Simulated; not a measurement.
# Simulated STM of V monolayer on Mg(0001), started antiferromagnetic, part 2 of 2

Aim: Tersoff-Hamann images and vacuum spectra of V monolayer on Mg(0001), started antiferromagnetic.

Plane-wave DFT, PBE, built-in PAW (the session's first sound run).

So far, work function, upper face (eV): step 2 (relaxation) 4.18.

## Step 3: Images and spectra (continued)

Band density in the ca plane at fractional y = 0.000, with atoms of Mg and V within 0.2 Å of it.

Ten steps, logarithmic in the rise over the least value, from '0' (0.00 Å⁻³) to '9' (0.72 Å⁻³), each cell a mean:
```
11122111111110111111123579864210000000000000
11111111111101111111112356543210000000000000
11111111111111111111111223332210000000000000
11111111111111111110011122222110000000000000
11111111111111111110011122222110000000000000
11111111111111111111111233332210000000000000
11111111111101111111112356653210000000000000
11122111111110111111113579864210000000000000
11122111111111111111123589974310000000000000
11112111111010111111112467753210000000000000
11111111111111111111111234433210000000000000
11111111111111111110011122222110000000000000
11111111111111111110001122222110000000000000
11111111111111111111111123322110000000000000
11111111111111111111111245543210000000000000
11111111111000111111112468764210000000000000
11122111111111111111123589974311000000000000
```
Columns run along c (16.0 Å, from fractional 0.35 to 0.93 of the cell), rows up along a (6.4 Å). Atoms in or near the plane, at fractional coordinates: Mg at (0.50, 0.00), Mg at (0.50, 0.50), V at (0.68, 0.01), V at (0.68, 0.51).

By hand: a state at energy E under a flat barrier decays with κ = 0.512 √(barrier in eV) Å⁻¹. For the window at +0.05 V the mean barrier is 4.21 − (+0.03) = 4.19 eV, so κ = 1.05 Å⁻¹ for states at the zone centre; the fit gives 1.16 Å⁻¹. It is larger, as for states with momentum along the surface, which decay faster.

Over the biases and setpoints the corrugation runs from 0.011 to 0.19 Å.

## Step 4: A changed input

A run with a changed input: it repeats the earlier run that gave the images with kpoints.mp_grid.grid from [12, 24, 1] to [3, 6, 1]; its output block differs too.

File input.yaml:

```yaml
crystal:
  lattice:
    - [6.42, 0.0, 0.0]
    - [1.605, 2.7799415461, 0.0]
    - [0.0, 0.0, 27.42608]
  atoms:
    - { symbol: Mg, position: [0.0, 0.0, 0.3099239848] }
    - { symbol: Mg, position: [0.5, 0.0, 0.3099239848] }
    - { symbol: Mg, position: [0.33333333, 0.66666667, 0.4049619924] }
    - { symbol: Mg, position: [0.83333333, 0.66666667, 0.4049619924] }
    - { symbol: Mg, position: [-0.0004422832, 0.0004422832, 0.5015958464] }
    - { symbol: Mg, position: [0.4995577682, 0.0004422318, 0.5015958381] }
    - { symbol: Mg, position: [0.3313377186, 0.6686622814, 0.5975279975] }
    - { symbol: Mg, position: [0.8313379166, 0.6686620834, 0.597528086] }
    - { symbol: V, position: [0.0064557311, -0.0064557311, 0.6808108298], spin: 3.0 }
    - { symbol: V, position: [0.5064547117, -0.0064547117, 0.6808107903], spin: -3.0 }
magnetization:
  spin_polarized: true
kpoints:
  mp_grid: { grid: [3, 6, 1] }
hamiltonian:
  xc: pbe
scf:
  occupations: { method: fermi_dirac, width: 0.05 }
  convergence: { dr2_threshold: 1.0e-09 }
  n_extra_bands: 22
efield:
  axis: 3
  dipole_correction: true
  ramp_position: 0.97
  ramp_width: 0.06
output:
  band_densities: [{ e_range: [-0.4, 0] }, { e_range: [0, 0.4] }]
  write_potential: true
  write_density: true
  volumetric_format: npy
```

On the command line:

```
$ dft run input.yaml --threads 4 --pin off --max-ram 6144MiB --backend cpu --events-out ev --progress --plain --runs-dir out
```

It took 26 s on 4 threads of Arm Neoverse V2, shared host; peak memory 1.4 GiB.

| quantity | this run | earlier run | difference |
| --- | --- | --- | --- |
| work function, upper face (eV) | 4.205 | 4.214 | -0.0090 |
| work function, lower face (eV) | 3.765 | 3.751 | 0.014 |
| dipole along the normal (e·Å) | -0.04342 | -0.04563 | 0.0022 |
| decay constant at -0.4 V (Å⁻¹) | 1.053 | 1.049 | 0.0047 |
| corrugation at -0.4 V, setpoint from 2.5 Å (Å) | 0.09728 | 0.06985 | 0.027 |
| corrugation at -0.4 V, setpoint from 2.5 Å, polarised tip (Å) | 0.3599 | 0.3058 | 0.054 |
| decay constant at +0.4 V (Å⁻¹) | 0.9806 | 1.030 | -0.050 |
| corrugation at +0.4 V, setpoint from 2.5 Å (Å) | 0.2070 | 0.1883 | 0.019 |

What moves beyond 0.01 in its unit (for the dipole 0.5 % and 5e-5 e·Å, for corrugations under 0.1 Å a tenth of their size): dipole along the normal (+0.00222 e·Å), corrugation at -0.4 V, setpoint from 2.5 Å, polarised tip (+0.0541 Å), decay constant at +0.4 V (-0.0495 Å⁻¹), corrugation at -0.4 V, setpoint from 2.5 Å (+0.0274 Å) and corrugation at +0.4 V, setpoint from 2.5 Å (+0.0188 Å), among others.

The change shows in the results, which are not taken further.

## Step 5: The same run with other settings

An input spoilt on purpose, to show how the run answers: it repeats the earlier run that gave the images with kpoints.mp_grid.grid from [12, 24, 1] to [1, 1, 1], and scf.max_iter set to 100; its output block differs too.

Edit input.yaml of step 4 so:

```diff
@@ -19,3 +19,3 @@
 kpoints:
-  mp_grid: { grid: [3, 6, 1] }
+  mp_grid: { grid: [1, 1, 1] }
 hamiltonian:
@@ -26,2 +26,3 @@
   n_extra_bands: 22
+  max_iter: 100
 efield:
```

Run time: 5.2 s. Hardware: 4 threads; peak memory 0.63 GiB.

```
                                                     quantity  this run  earlier run  difference
                                dipole along the normal (e·Å)  0.001128     -0.04563       0.047
                               decay constant at -0.4 V (Å⁻¹)     1.023        1.049      -0.026
               corrugation at -0.4 V, setpoint from 2.5 Å (Å)    0.2729      0.06985        0.20
corrugation at -0.4 V, setpoint from 2.5 Å, polarised tip (Å)    0.5656       0.3058        0.26
                               decay constant at +0.4 V (Å⁻¹)    0.9679        1.030      -0.062
               corrugation at +0.4 V, setpoint from 2.5 Å (Å)    0.1574       0.1883      -0.031
```

What moves beyond 0.01 in its unit (for the dipole 0.5 % and 5e-5 e·Å, for corrugations under 0.1 Å a tenth of their size): dipole along the normal (+0.0468 e·Å), corrugation at -0.4 V, setpoint from 2.5 Å (+0.203 Å), corrugation at -0.4 V, setpoint from 2.5 Å, polarised tip (+0.26 Å), decay constant at +0.4 V (-0.0622 Å⁻¹) and corrugation at +0.4 V, setpoint from 2.5 Å (-0.0309 Å), among others.

The fault (one k-point for a small cell) shows in the results, which are not taken further.

## Step 6: Results

* work function: 4.21 eV
* filled states, sample bias -0.05 V, setpoint the mean density at 2.5 Å: corrugation 0.074 Å, highest 0.9 Å off the nearest upper atom (V)
* filled states, sample bias -0.05 V, setpoint the mean density at 4 Å: corrugation 0.020 Å, highest over Mg
* filled states, sample bias -0.4 V, setpoint the mean density at 2.5 Å: corrugation 0.070 Å, highest over V
* filled states, sample bias -0.4 V, setpoint the mean density at 4 Å: corrugation 0.011 Å, highest 0.9 Å off the nearest upper atom (Mg)
* filled states, sample bias -1.2 V, setpoint the mean density at 2.5 Å: corrugation 0.030 Å, highest 0.8 Å off the nearest upper atom (Mg)
* filled states, sample bias -1.2 V, setpoint the mean density at 4 Å: corrugation 0.019 Å, highest 0.9 Å off the nearest upper atom (Mg)
* empty states, sample bias +0.05 V, setpoint the mean density at 2.5 Å: corrugation 0.098 Å, highest over V
* empty states, sample bias +0.05 V, setpoint the mean density at 4 Å: corrugation 0.045 Å, highest 0.9 Å off the nearest upper atom (Mg)
* empty states, sample bias +0.4 V, setpoint the mean density at 2.5 Å: corrugation 0.19 Å, highest over V
* empty states, sample bias +0.4 V, setpoint the mean density at 4 Å: corrugation 0.033 Å, highest over V
* empty states, sample bias +1.2 V, setpoint the mean density at 2.5 Å: corrugation 0.15 Å, highest over V
* empty states, sample bias +1.2 V, setpoint the mean density at 4 Å: corrugation 0.024 Å, highest over V

What this shows: The bright spots lie over a point to the side of V or, by bias and height, over Mg or, by bias and height, over V or, by bias and height, over a point to the side of Mg in the filled states and over V or, by bias and height, over a point to the side of Mg in the empty states, with corrugations from 0.011 to 0.19 Å. Between 3 and 5 Å the density falls as exp(−2κz) with κ from 0.98 to 1.16 Å⁻¹, so the current drops by a factor of 7.1 to 10 per ångström. A spin-polarised tip changes the corrugation; over all biases run the largest change is from 0.070 to 0.31 Å. Atoms of opposite moment, alike to a plain tip, then look different. Windows of 0.1 eV or less hold few states of the mesh, so their images are sensitive to sampling. The Tersoff-Hamann model takes an s-wave tip and leaves out forces between tip and sample. Images nearer than 3 Å are at the edge of what it can describe. The in-plane cell was held at the value typed in, not relaxed. The magnetic order is the one reached from the typed start; other orders were not compared.

[Logs are printed without paths, hosts, clocks, repeated set-up lines and the standing remarks that a program may print on its own settings, such as how far it seeks lower states.]

[Hosts, paths, dates, database ids (printed as entryN), source tags and the programs' standing remarks are cut or masked in the printed files.]
